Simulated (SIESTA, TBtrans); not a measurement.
# Transport through 1 layer of LiF(001) between ordered CoFe, Fe at both faces (100) leads (relaxed at zero bias, lead layers held), part 4 of 4

A study of how the conductance of 1 layer of LiF(001) between ordered CoFe, Fe at both faces (100) leads (relaxed at zero bias, lead layers held) changes with the level of theory. The current runs along the third cell vector; the first and last atoms are layers of the leads.

SIESTA 5.4.2 and TBtrans 5.4.2; PBE, numerical atomic orbitals (DZP), PseudoDojo norm-conserving files converted to PSML; other levels are named step by step (the session's first sound run).

So far, conductance (G₀): step 5 (T(E) at 0 V, case PBE, DZP, periodic) 0.103.

## 7. T(E) at 0 V, case basis SZP

This step: PBE, numerical atomic orbitals (SZP), PseudoDojo norm-conserving files converted to PSML; Hamiltonian of the periodic cell between leads' self-energies (TBtrans 5.4.2).

TBT.fdf

```
TS.Voltage 0 eV
TBT.HS DEV.TSHS
%block TBT.k
  18 0 0 0.0
  0 18 0 0.0
  0 0 1 0.0
%endblock TBT.k
%block TBT.Contour.line
  from -1.02 eV to 1.02 eV
  delta 0.04 eV
  method mid-rule
%endblock TBT.Contour.line
TBT.T.Bulk true
TBT.DOS.Gf true
TBT.T.Eig 0
TBT.Elecs.Eta 0.0001 eV
%include DEV.fdf
```

Launch:

```sh
> OMP_NUM_THREADS=1 mpirun -n 4 tbtrans TBT.fdf > szp.tbt0.out
```

Output:

```text
[set-up: chosen lines alone; mixer, timer, moment and ruler lines and repeats of a warning are left out throughout]
                           *  WELCOME TO TBtrans  *
reinit: Reading from file TBT.fdf
reinit: System Label: DEV
tbt: Number of transport k-points = 164
tbt: Electronic temperature (reference)             =  300.0000 K
tbt: No applied bias
tbt:           >> Electrodes <<
tbt: >> Left
tbt:   Chemical shift                               =    0.000000 eV
tbt:   Electronic temperature                       =  300.000000 K
[...]
Left principal cell is perfect!
 Right principal cell is perfect!
Region (7): [A]-device
  [ 7 -- 13 ]
  [ 1 -- 6 ]
  [ 7 -- 10 ]
  [ 14 -- 19 ]
  [ 10 -- 13 ]
Region (3): [TRI] device region
tbt: [memory] sum of electrode and sparse: 5.806 MB
tbt: Estimated file size of DEV.TBT_UP.nc: 7.604 MB
[...]
Currents (ensure entire Fermi function window):
Left -> Right, V [V] / I [A]:  0.00000     V /  0.00000     A
Left -> Right, V [V] / P [W]:  0.00000     V /  0.00000     W
[...]
tbt: Estimated file size of DEV.TBT_DN.nc: 7.604 MB
[...]
Currents (ensure entire Fermi function window):
Left -> Right, V [V] / I [A]:  0.00000     V /  0.00000     A
Left -> Right, V [V] / P [W]:  0.00000     V /  0.00000     W
```

The job ended after 3.7 min (4 MPI ranks of Arm Neoverse V1, shared host; peak memory 0.26 GiB).

This step gave:

```
transmission of spin up   : 0.1521
transmission of spin down : 0.03063
open channels, spin up    : 1.219
open channels, spin down  : 0.6681
conductance               : 0.09647 G₀
conductance per area      : 9.16e13 S/m²
```

Each spin. Transmission against energy, zero at the Fermi level:

```
energy (eV)      up     down
     -1.000  0.0889   0.0339
     -0.920   0.103   0.0217
     -0.800   0.123  0.00257
     -0.720   0.167   4.1e-5
     -0.600   0.158   9.3e-4
     -0.520   0.163  0.00220
     -0.440   0.160   8.3e-4
     -0.320   0.150   5.3e-4
     -0.240   0.160  0.00222
     -0.200   0.173   0.0123
     -0.160   0.153   0.0377
     -0.040   0.156   0.0369
      0.000   0.152   0.0306
      0.040   0.150   0.0379
      0.120   0.160   0.0877
      0.160   0.146   0.0987
      0.240   0.148    0.101
      0.320   0.149    0.113
      0.440   0.134    0.149
      0.520   0.139    0.165
      0.600   0.130    0.154
      0.720   0.130    0.209
      0.800   0.133    0.277
      0.920   0.123    0.399
      1.000   0.126    0.397
```

The conductance is 0.0965 G0, 6.4 % under that of the case PBE, DZP, periodic. Per area that is a resistance of 0.0109 Ω µm².

## 8. Levels compared

This step: transmission of one junction over levels of basis, functional and code, with cost (SIESTA post-processed).

The levels are set side by side. They share one geometry, unless a row names other leads, so they differ by the settings that each row names.

Times from shared hosts. Ladder, by row:

```
             level  program  T at E_F, sum over listed spins  conductance (G0)  r.m.s. of T(E) from the first row  core-minutes, all zero-bias steps
PBE, DZP, periodic  TBtrans                           0.1903            0.1031                                  0                              80.09
         basis SZP  TBtrans                           0.1828           0.09647                            0.02843                              28.14
```

1e-10 stands for smaller values and for energies where a level's lead has no channel. Table of transmission by energy, zero at the Fermi level:

```
energy (eV)  PBE, DZP, periodic  basis SZP
     -1.000               0.173      0.123
     -0.920               0.161      0.125
     -0.880               0.145      0.107
     -0.800               0.164      0.126
     -0.720               0.185      0.168
     -0.640               0.177      0.148
     -0.600               0.179      0.159
     -0.520               0.155      0.165
     -0.440               0.150      0.161
     -0.360               0.152      0.147
     -0.320               0.150      0.150
     -0.240               0.144      0.162
     -0.160               0.177      0.191
     -0.120               0.188      0.183
     -0.040               0.222      0.193
      0.000               0.190      0.183
      0.040               0.205      0.188
      0.120               0.249      0.247
      0.160               0.240      0.244
      0.240               0.247      0.249
      0.320               0.242      0.262
      0.360               0.266      0.277
      0.440               0.283      0.284
      0.520               0.310      0.305
      0.600               0.393      0.285
      0.640               0.391      0.342
      0.720               0.364      0.339
      0.800               0.445      0.410
      0.880               0.457      0.426
      0.920               0.494      0.522
      1.000               0.514      0.522
```

## 9. Results

```json
{"conductance, PBE, DZP, periodic": "0.103 G₀", "conductance, basis SZP": "0.0965 G₀", "largest force component left on a free atom in the relaxation shown, at its settings": "0.0995 eV/Å"}
```

**Reading.** The conductance is 0.103 G0 by PBE, DZP, periodic and spans 0.0965 (basis SZP) to 0.103 G0 (PBE, DZP, periodic) over the 2 levels of the ladder counted here; side tests aren't counted. So the choice hardly matters here. In the case PBE, DZP, periodic the junction passes 11 % of what the lead's channels allow. Its spin polarisation (up − down)/(up + down) at the Fermi level is 61 %, and it runs from 31 to 61 % within 0.08 eV. Among rungs that give a conductance the cost spans 28 to 80 core-minutes on shared hosts, where costs within about 30 % count as alike and the number of cycles enters too; among the ladder's rungs the cheapest within 10 % of the conductance by PBE, DZP, periodic is basis SZP, a match at the Fermi level that need not hold over the whole curve. In the case basis SZP T(E), summed over spins, doesn't run one way near the Fermi level; it lies from 0.18 to 0.25 within 0.08 eV. The transverse mesh and the energy step were not refined, so the conductance is not shown to be converged. The barrier is strained to the lead's lattice, with one termination and registry; semilocal functionals give it too small a gap. Of the session's 8 records, 1 is not shown: repeated electrode runs and relaxations, cycles of the same form as earlier ones, some side tests of settings, or summaries that rest on unsound runs.

[Logs are printed without paths, hosts, clocks, repeated set-up lines and the standing remarks that a program may print on its own settings, such as how far it seeks lower states.]

[Hosts, paths, dates, database ids (printed as entryN), source tags and the programs' standing remarks are cut or masked in the printed files.]

[The hand estimate by Mott's formula is printed only where it lies within 25 % of the full integral.]
